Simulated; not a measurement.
# Stack of 2H-WSe2 under Zr2CS2 MXene, upper layer turned by 180° in a perpendicular field, part 2 of 4

Wanted: the out-of-plane response of the stack of 2H-WSe2 under Zr2CS2 MXene, upper layer turned by 180°. A positive field points along +c.

Plane-wave DFT, PBE-D3(BJ), built-in PAW (the session's first sound run).

So far. Step 2 (Relaxing the slab): The lattice constant a goes from 3.304 to 3.383 Å.

**3. Atoms held, field 0**

A sawtooth potential applies the field, turning back in the middle of the vacuum. With the dipole correction the typed value is the field outside the slab. The induced dipole is small, so the SCF threshold is tight.

The cell differs from the one that the last finished run ended in (c 57.011 → 29.939 Å).

The input, input.yaml:

```yaml
crystal:
  lattice:
    - [3.3826690345, 0.0, 0.0]
    - [-1.6913345173, 2.9294773165, 0.0]
    - [0.0, 0.0, 29.9389645483]
  atoms:
    - { symbol: Se, position: [0.3333333333, 0.6666666667, 0.3006115988] }
    - { symbol: W, position: [0.0, 0.0, 0.3557063918] }
    - { symbol: Se, position: [0.3333333333, 0.6666666667, 0.410526401] }
    - { symbol: S, position: [0.0, 0.0, 0.5031960659] }
    - { symbol: Zr, position: [0.6666666667, 0.3333333333, 0.5568428356] }
    - { symbol: C, position: [0.3333333333, 0.6666666667, 0.6011335077] }
    - { symbol: Zr, position: [0.0, 0.0, 0.6460633702] }
    - { symbol: S, position: [0.6666666667, 0.3333333333, 0.6993884012] }
kpoints:
  mp_grid: { grid: [18, 18, 1] }
  band_path:
    path: [[0, 0, 0], [0.5, 0, 0], [0.33333333, 0.33333333, 0], [0, 0, 0]]
    npoints: 16
hamiltonian:
  xc: pbe
  dispersion: d3bj
scf:
  occupations: { method: fermi_dirac, width: 0.02585 }
  convergence: { dr2_threshold: 1.0e-10 }
efield:
  axis: 3
  dipole_correction: true
  ramp_position: 0.97
  ramp_width: 0.06
  amplitude: 0
output:
  dos: { projected: true, e_range: [-6, 5] }
  bader: true
  write_potential: true
  write_density: true
  volumetric_format: npy
  elf: true
```

Command:

```sh
> dft run input.yaml --threads 4 --pin off --max-ram 6144MiB --backend cpu --events-out ev --progress --plain --runs-dir out
```

Numbers of over 12 decimals in the logs are rounded to 6 here.

Output:

```text
[...]
Crystal: 8 atoms, lattice volume = 296.679 Å³
Basis set: ecut = 420 eV, 5813 PW (Γ)
Bands: 52, of which v1, the nominal top of the filled ones, is band 43 counted from 1 (42 counted from 0)
Symmetry: 6 space group operations
[...]
k-points: 37 of 324 (time reversal used)
[...]
SCF iter   1: F=—  HF=-31756.166909 eV  |F-HF|=—  |Δ(HF+E_count)|=         —  Δρ=3.09e-3  dr2=3.21e-1  ethr=1.77e-3  p=-0.089 e·Å  D=-5.46e-2 V/Å  ΔV_dip=1.63 eV  dr2_dipole=1.39e-1  V_vac-E_F(+/−)=6.29/4.66 eV  ⟨swp⟩=8.5  Hψ=8150  notcnv=0  defer=2
efield: sawtooth ramp at fractional position 0.9700 (set: `efield.ramp_position`, or a place that a band, a saddle search or an elastic batch's reference lends), width 0.0600; the density the first Hamiltonian is built on has a dipole p = -0.089 e·Å; the dipole correction subtracts the counter field D = -5.46e-2 V/Å, which shifts the + side's vacuum level by +1.63 eV against the − side's; the planar-averaged density in the ramp window peaks in size at 3.0e-5 e/Å³
[...]
SCF iter   2: F=—  HF=-31756.403438 eV  |F-HF|=—  |Δ(HF+E_count)|=   2.37e-1  Δρ=8.21e-3  dr2=7.86e0  ethr=3.73e-4  p=0.021 e·Å  D=1.28e-2 V/Å  ΔV_dip=-0.38 eV  dr2_dipole=4.21e0  V_vac-E_F(+/−)=5.86/6.24 eV  ⟨swp⟩=3.5  Hψ=3172  notcnv=0  defer=81  recentre
[...]
SCF iter  13: F=-31756.146797 eV  HF=-31756.146797 eV  |F-HF|=1.16e-10  |Δ(HF+E_count)|=  1.38e-10  Δρ=7.12e-8  dr2=5.78e-11  ethr=1.00e-12  p=-0.058 e·Å  D=-3.55e-2 V/Å  ΔV_dip=1.06 eV  dr2_dipole=1.29e-12  V_vac-E_F(+/−)=6.17/5.11 eV  ⟨swp⟩=10.8  Hψ=7669  notcnv=0
SCF 1 converged in 13 iterations: F = -31756.146797 eV  dr2 = 5.78e-11
[...]
NSCF: frozen V_eff on 49 k-points
efield: sawtooth ramp at fractional position 0.9700 (kept from the solve that this one continues, or follows in the run), width 0.0600; the density the first Hamiltonian is built on has a dipole p = -0.058 e·Å; the dipole correction subtracts the counter field D = -3.55e-2 V/Å, which shifts the + side's vacuum level by +1.06 eV against the − side's; the planar-averaged density in the ramp window peaks in size at 1.3e-5 e/Å³
[...]
SCF converged after 13 iterations
Free energy (F): -31756.146797 eV
[...]
Internal energy: -31756.142656 eV  (E = F + TS)
E sigma→0 (E₀):  -31756.144726 eV
Entropy (-TS):   -0.004141 eV (-0.518 meV/atom)
Fermi energy:    2.837130 eV
Dipole field:    D = -0.035477 V/Å  (p = -0.058167 e·Å, saw-weighted, corrected)
Work function:   Φ+ = 6.1705 eV   Φ− = 5.1084 eV
Levels:          The Fermi level and band energies are counted from a zero that moves with the ramp; work functions are not
[...]
--- Band table (eV; the first three rows and the last of 37) ---
  k-point 0: bands = [... 39 lower, 2.1384, 3.0249, 3.2982, 3.2982, 4.2302, 4.2302, 4.4044, 5.5231, ... 5 higher]
  k-point 1: bands = [... 39 lower, 2.2476, 2.9056, 2.9995, 3.1033, 4.2122, 4.4150, 4.5533, 5.4201, ... 5 higher]
  k-point 2: bands = [... 39 lower, 2.1671, 2.3397, 2.7640, 2.8256, 3.9821, 4.7225, 4.8209, 5.2076, ... 5 higher]
  k-point 36: bands = [... 39 lower, 0.6770, 0.6937, 0.7000, 2.7593, 4.0562, 5.3665, 5.6046, 5.6145, ... 5 higher]
--- Bader charges: 8 sites ---
  site symbol  charge [e]  shift [e]
     0     Se     -0.5565     0.0010
     1      W      1.1134     0.0021
     2     Se     -0.4981     0.0010
     3      S     -0.9810     0.0007
     4     Zr      1.9056     0.0013
     5      C     -1.9518     0.0013
     6     Zr      1.9133     0.0013
     7      S     -0.9449     0.0007
  estimated error of the sums over rays = 8.8e-4 e
```

Elapsed: 39 s, on 4 threads of Arm Neoverse V2, shared host; peak memory 1.1 GiB; 2.5 min of CPU time.

Numbers from this step:

| Item | Value |
| --- | --- |
| energy at zero smearing | -31756.1447 eV |
| work function, upper face | 6.171 eV |
| work function, lower face | 5.108 eV |
| dipole along the normal | -0.05817 e·Å |
| step between the vacuum levels | 1.062 eV |

Running mean over a fixed 2.6 Å (it still follows the layers) of the planar mean; the ramp of the sawtooth is left out. The electron's electrostatic potential energy less the Fermi level by z:

```
z (Å)  electron's electrostatic potential energy less the Fermi level (eV)
    4                                                                 5.11
    5                                                                 5.11
    6                                                                 5.06
    7                                                                 4.23
    8                                                                0.855
    9                                                                -3.72
   10                                                                -8.78
   11                                                                -9.06
   12                                                                -5.73
   13                                                               -0.540
   14                                                               -0.299
   15                                                                -3.27
   16                                                                -9.03
   17                                                                -9.38
   18                                                                -9.26
   19                                                                -9.32
   20                                                                -8.97
   21                                                                -3.04
   22                                                                 1.90
   23                                                                 5.67
   24                                                                 6.15
   25                                                                 6.17
   26                                                                 6.17
```

The density of states has structure finer than the step of the table below, so its rows give means over 0.2 eV, whole bins alone (the curve runs from -6 to 1.99 eV). Peaks (eV: height): -4.59: 10.7, -3.68: 12.1, -2.75: 12.7, -2.55: 17.1, -2.47: 13.7, -2.22: 14.8, -1.78: 12.9.

Density of states against energy, zero at the Fermi level; means over each step:

```
energy (eV)  density of states (states/eV a cell)
       -5.8                                  1.58
       -5.6                                  1.98
       -5.4                                  2.49
       -5.2                                  3.07
       -5.0                                  2.63
       -4.8                                  2.74
       -4.6                                  4.63
       -4.4                                  3.81
       -4.2                                  5.14
       -4.0                                  4.97
       -3.8                                  5.81
       -3.6                                  5.42
       -3.4                                  6.94
       -3.2                                  7.26
       -3.0                                  5.85
       -2.8                                  7.38
       -2.6                                  10.2
       -2.4                                  9.98
       -2.2                                  8.34
       -2.0                                  8.94
       -1.8                                  8.61
       -1.6                                  6.65
       -1.4                                  6.16
       -1.2                                  6.72
       -1.0                                  5.06
       -0.8                                  5.89
       -0.6                                  4.82
       -0.4                                  2.34
       -0.2                                  1.76
        0.0                                  1.40
        0.2                                  1.18
        0.4                                 0.989
        0.6                                 0.988
        0.8                                  1.09
        1.0                                  1.25
        1.2                                  1.69
        1.4                                  1.46
        1.6                                  1.94
        1.8                                  3.22
```

Projected DOS per atom over height of the atomic layer and energy from the Fermi level. Layers: Se W Se S Zr C Zr S from below.

Values in states/eV, 22 rows by 8 columns, each cell a mean:
```
0.40 1.78 0.31 0.14 0.53 0.09 0.50 0.13
0.03 0.36 0.03 0.12 0.45 0.11 0.43 0.12
0.01 0.05 0.01 0.14 0.49 0.12 0.45 0.16
0.00 0.01 0.01 0.13 0.33 0.10 0.31 0.14
0.00 0.02 0.01 0.15 0.26 0.12 0.25 0.18
0.02 0.24 0.09 0.21 0.22 0.16 0.23 0.25
0.14 0.93 0.18 0.26 0.15 0.19 0.16 0.33
0.41 2.08 0.45 0.62 0.22 0.46 0.24 0.79
0.63 0.83 0.56 1.10 0.42 0.65 0.41 1.39
0.82 0.39 0.87 1.38 0.51 0.43 0.50 1.37
1.39 0.96 1.34 1.44 0.65 0.61 0.68 1.39
0.91 1.03 0.83 1.17 0.89 1.23 0.91 1.35
0.55 0.87 0.61 1.48 1.56 2.34 1.53 1.34
0.74 0.93 0.72 0.77 0.57 0.76 0.57 0.85
1.09 0.99 0.89 1.00 0.58 0.72 0.68 1.21
0.68 0.57 0.52 0.93 0.56 0.57 0.62 0.93
0.83 0.67 0.56 0.78 0.54 0.54 0.56 0.71
0.91 0.78 0.95 0.63 0.38 0.33 0.35 0.34
0.81 0.62 0.96 0.50 0.34 0.24 0.20 0.13
0.71 0.77 0.76 0.16 0.11 0.07 0.07 0.04
0.67 0.75 0.80 0.07 0.02 0.00 0.00 0.00
0.48 0.48 0.55 0.04 0.01 0.00 0.00 0.00
```
Columns: height of the atomic layer (Å) from 9 to 20.9 (not evenly spaced); rows upwards: energy from the Fermi level (eV) from -5.96 to 1.96.

Electronic bands along the path, in eV, zero at the Fermi level:

```
  point  band 40  band 41  band 42  band 43  band 44  band 45  band 46  band 47
      Γ    -0.70     0.19     0.46     0.46     1.39     1.39     1.57     2.69
halfway    -1.38    -0.90    -0.81    -0.58     0.29     2.05     2.21     2.55
      M    -1.19    -1.15    -0.93    -0.47    -0.45     2.06     2.38     2.46
halfway    -1.96    -1.89    -1.38    -0.45     0.93     1.82     2.73     3.14
      K    -2.16    -2.14    -2.14    -0.08     1.22     2.53     2.77     2.78
halfway    -1.38    -1.22    -1.03    -0.84     1.32     1.49     1.80     2.31
      Γ    -0.70     0.19     0.46     0.46     1.39     1.39     1.57     2.69
```

ELF in the ca plane at fractional y = 1.000, with atoms of W and S and Zr within 0.2 Å of it. It is the smooth field of the valence electrons, not physical close to the nuclei.

Values, 5 rows by 16 columns, each cell a mean:
```
0.00 0.00 0.00 0.00 0.00 0.01 0.11 0.29 0.50 0.49 0.28 0.10 0.76 0.59 0.58 0.20
0.00 0.00 0.00 0.00 0.01 0.14 0.52 0.61 0.32 0.33 0.62 0.34 0.35 0.65 0.25 0.21
0.00 0.00 0.00 0.00 0.02 0.26 0.69 0.68 0.41 0.43 0.69 0.51 0.09 0.23 0.17 0.27
0.00 0.00 0.00 0.00 0.00 0.08 0.38 0.53 0.34 0.35 0.53 0.24 0.51 0.78 0.34 0.19
0.00 0.00 0.00 0.00 0.00 0.01 0.06 0.23 0.50 0.49 0.22 0.09 0.80 0.40 0.63 0.21
```
Columns run along c (16.0 Å, from fractional 0.06 to 0.60 of the cell), rows up along a (3.4 Å). Atoms in or near the plane, at fractional coordinates: W at (0.36, 0.00), S at (0.50, 0.00).

Electrostatic potential energy in the ca plane at fractional y = 1.000, with atoms of W and S and Zr within 0.2 Å of it. With pseudopotentials it is smooth inside the atoms' cores, unlike the true potential.

Ten even steps from '0' (-57 eV) to '9' (8 eV), each cell a mean:
```
99999999999720005899999853436899998620015899
99999999999852247899999985468889999853247899
99999999988887778889999998888888899887778999
99999999888899999888999999998777889998899889
99999999878899999878899999998777889999999888
99999999888888888888999999998877899988888999
99999999999875468899999987678888999875568999
99999999999730026899999964347899998730026899
99999999999610004899999854536899998610005899
```
Columns run along c (16.0 Å, from fractional 0.19 to 0.72 of the cell; values clipped at the 3rd and 97th percentile), rows up along a (3.4 Å). Atoms in or near the plane, at fractional coordinates: W at (0.36, 0.00), S at (0.50, 0.00), Zr at (0.65, 0.00).

Valence density in the ca plane at fractional y = 1.000, with atoms of W and S and Zr within 0.2 Å of it. It is the smooth field of the valence electrons, not physical close to the nuclei.

Values in e/Å³, 5 rows by 16 columns, each cell a mean:
```
0.1 0.2 2.8 2.6 0.2 0.1 0.5 0.9 0.5 0.1 0.4 3.0 1.2 0.1 0.0 0.0
0.1 0.4 0.5 0.5 0.4 0.1 0.2 0.4 0.3 0.3 0.3 0.5 0.3 0.3 0.1 0.0
0.2 0.5 0.3 0.3 0.5 0.2 0.1 0.2 0.3 0.5 0.4 0.2 0.3 0.4 0.1 0.0
0.1 0.3 0.9 0.8 0.3 0.1 0.2 0.6 0.3 0.2 0.3 1.0 0.5 0.2 0.0 0.0
0.0 0.2 3.4 3.2 0.2 0.1 0.6 0.8 0.5 0.1 0.5 3.4 1.5 0.1 0.0 0.0
```
Columns run along c (16.0 Å, from fractional 0.26 to 0.80 of the cell), rows up along a (3.4 Å). Atoms in or near the plane, at fractional coordinates: W at (0.36, 0.00), S at (0.50, 0.00), Zr at (0.65, 0.00).

The work function of the upper face is 6.17 eV.

**4. Single point, field 0.1 V/Å**

Changes to input.yaml since step 3:

```diff
@@ -30,6 +30,4 @@
   ramp_width: 0.06
-  amplitude: 0
+  amplitude: 0.1
 output:
-  dos: { projected: true, e_range: [-6, 5] }
-  bader: true
   write_potential: true
@@ -37,2 +35 @@
   volumetric_format: npy
-  elf: true
```

Output:

```text
[...]
Crystal: 8 atoms, lattice volume = 296.679 Å³
Basis set: ecut = 420 eV, 5813 PW (Γ)
Bands: 52, of which v1, the nominal top of the filled ones, is band 43 counted from 1 (42 counted from 0)
Symmetry: 6 space group operations
[...]
k-points: 37 of 324 (time reversal used)
[...]
k-point 0: bands = [... 39 lower, 2.1318, 3.0170, 3.3030, 3.3030, 4.2339, 4.2339, 4.4102, 5.5071, ... 5 higher]
  k-point 1: bands = [... 39 lower, 2.2428, 2.9064, 2.9961, 3.1080, 4.2165, 4.4188, 4.5589, 5.4019, ... 5 higher]
  k-point 2: bands = [... 39 lower, 2.1705, 2.3362, 2.7688, 2.8195, 3.9867, 4.7265, 4.8251, 5.1843, ... 5 higher]
  k-point 36: bands = [... 39 lower, 0.6828, 0.6874, 0.7098, 2.7439, 4.0423, 5.3699, 5.6077, 5.6182, ... 5 higher]
[key lines of the parts left out:]
SCF converged after 18 iterations
Free energy (F): -31756.144763 eV
Fermi energy:    2.839444 eV
Dipole field:    D = 0.010660 V/Å  (p = 0.017477 e·Å, saw-weighted, corrected)
```

Elapsed: 33 s, on 4 threads; peak memory 1.1 GiB.

The dipole is 0.0175 e·Å, 0.0756 e·Å from its value without field.

**5. Single point, field -0.1 V/Å**

Changes to input.yaml since step 4:

```diff
@@ -30,3 +30,3 @@
   ramp_width: 0.06
-  amplitude: 0.1
+  amplitude: -0.1
 output:
```

Output:

```text
[...]
Crystal: 8 atoms, lattice volume = 296.679 Å³
Basis set: ecut = 420 eV, 5813 PW (Γ)
Bands: 52, of which v1, the nominal top of the filled ones, is band 43 counted from 1 (42 counted from 0)
Symmetry: 6 space group operations
[...]
k-points: 37 of 324 (time reversal used)
[...]
k-point 0: bands = [... 39 lower, 2.1445, 3.0321, 3.2934, 3.2934, 4.2265, 4.2265, 4.3984, 5.5377, ... 5 higher]
  k-point 1: bands = [... 39 lower, 2.2520, 2.9040, 3.0032, 3.0986, 4.2079, 4.4111, 4.5477, 5.4366, ... 5 higher]
  k-point 2: bands = [... 39 lower, 2.1636, 2.3428, 2.7594, 2.8313, 3.9775, 4.7186, 4.8163, 5.2292, ... 5 higher]
  k-point 36: bands = [... 39 lower, 0.6728, 0.6777, 0.7130, 2.7733, 4.0688, 5.3629, 5.6014, 5.6106, ... 5 higher]
[key lines of the parts left out:]
SCF converged after 15 iterations
Free energy (F): -31756.156397 eV
Fermi energy:    2.834803 eV
Dipole field:    D = -0.081642 V/Å  (p = -0.133857 e·Å, saw-weighted, corrected)
```

Elapsed: 29 s, on 4 threads; peak memory 1 GiB.

The dipole is -0.134 e·Å, -0.0757 e·Å from its value without field.

**6. Atoms held, field 0.5 V/Å**

Changes to input.yaml since step 5:

```diff
@@ -30,3 +30,3 @@
   ramp_width: 0.06
-  amplitude: -0.1
+  amplitude: 0.5
 output:
```

Output:

```text
[...]
Crystal: 8 atoms, lattice volume = 296.679 Å³
Basis set: ecut = 420 eV, 5813 PW (Γ)
Bands: 52, of which v1, the nominal top of the filled ones, is band 43 counted from 1 (42 counted from 0)
Symmetry: 6 space group operations
[...]
k-points: 37 of 324 (time reversal used)
[...]
k-point 0: bands = [... 39 lower, 2.1005, 2.9782, 3.3224, 3.3224, 4.2491, 4.2491, 4.4328, 5.4277, ... 5 higher]
  k-point 1: bands = [... 39 lower, 2.2189, 2.8969, 2.9890, 3.1271, 4.2338, 4.4346, 4.5800, 5.3088, ... 5 higher]
  k-point 2: bands = [... 39 lower, 2.1836, 2.3156, 2.7882, 2.7919, 4.0051, 4.7425, 4.8371, 5.0689, ... 5 higher]
  k-point 36: bands = [... 39 lower, 0.6568, 0.7156, 0.7753, 2.6678, 3.9722, 5.3820, 5.6201, 5.6205, ... 5 higher]
[key lines of the parts left out:]
SCF converged after 18 iterations
Free energy (F): -31756.212202 eV
Fermi energy:    2.848455 eV
Dipole field:    D = 0.194968 V/Å  (p = 0.319659 e·Å, saw-weighted, corrected)
```

Elapsed: 33 s, on 4 threads; peak memory 1.1 GiB.

The dipole is 0.320 e·Å, 0.378 e·Å from its value without field.

**7. Single point, field -0.3 V/Å**

Changes to input.yaml since step 6:

```diff
@@ -30,4 +30,6 @@
   ramp_width: 0.06
-  amplitude: 0.5
+  amplitude: -0.3
 output:
+  dos: { projected: true, e_range: [-6, 5] }
+  bader: true
   write_potential: true
@@ -35 +37,2 @@
   volumetric_format: npy
+  elf: true
```

Output:

```text
[...]
Crystal: 8 atoms, lattice volume = 296.679 Å³
Basis set: ecut = 420 eV, 5813 PW (Γ)
Bands: 52, of which v1, the nominal top of the filled ones, is band 43 counted from 1 (42 counted from 0)
Symmetry: 6 space group operations
[...]
k-points: 37 of 324 (time reversal used)
[...]
--- Bader charges: 8 sites ---
  site symbol  charge [e]  shift [e]
     0     Se     -0.5413     0.0010
     1      W      1.1153     0.0020
     2     Se     -0.4999     0.0010
     3      S     -0.9803     0.0007
     4     Zr      1.9055     0.0013
     5      C     -1.9530     0.0013
     6     Zr      1.9133     0.0013
     7      S     -0.9596     0.0007
  estimated error of the sums over rays = 8.7e-4 e
[key lines of the parts left out:]
SCF converged after 14 iterations
Free energy (F): -31756.198320 eV
Fermi energy:    2.829956 eV
Dipole field:    D = -0.174075 V/Å  (p = -0.285405 e·Å, saw-weighted, corrected)
```

Elapsed: 41 s, on 4 threads; peak memory 1.1 GiB.

The dipole is -0.285 e·Å, -0.227 e·Å from its value without field.

[end of part 2 of 4]

[Logs are printed without paths, hosts, clocks, repeated set-up lines and the standing remarks that a program may print on its own settings, such as how far it seeks lower states.]

[Hosts, paths, dates, database ids (printed as entryN), source tags and the programs' standing remarks are cut or masked in the printed files.]

[Maps of the electrostatic potential energy from the program leave out the sawtooth potential of an applied field or a dipole correction, so their vacuum need not be flat; planar profiles and work functions include it.]
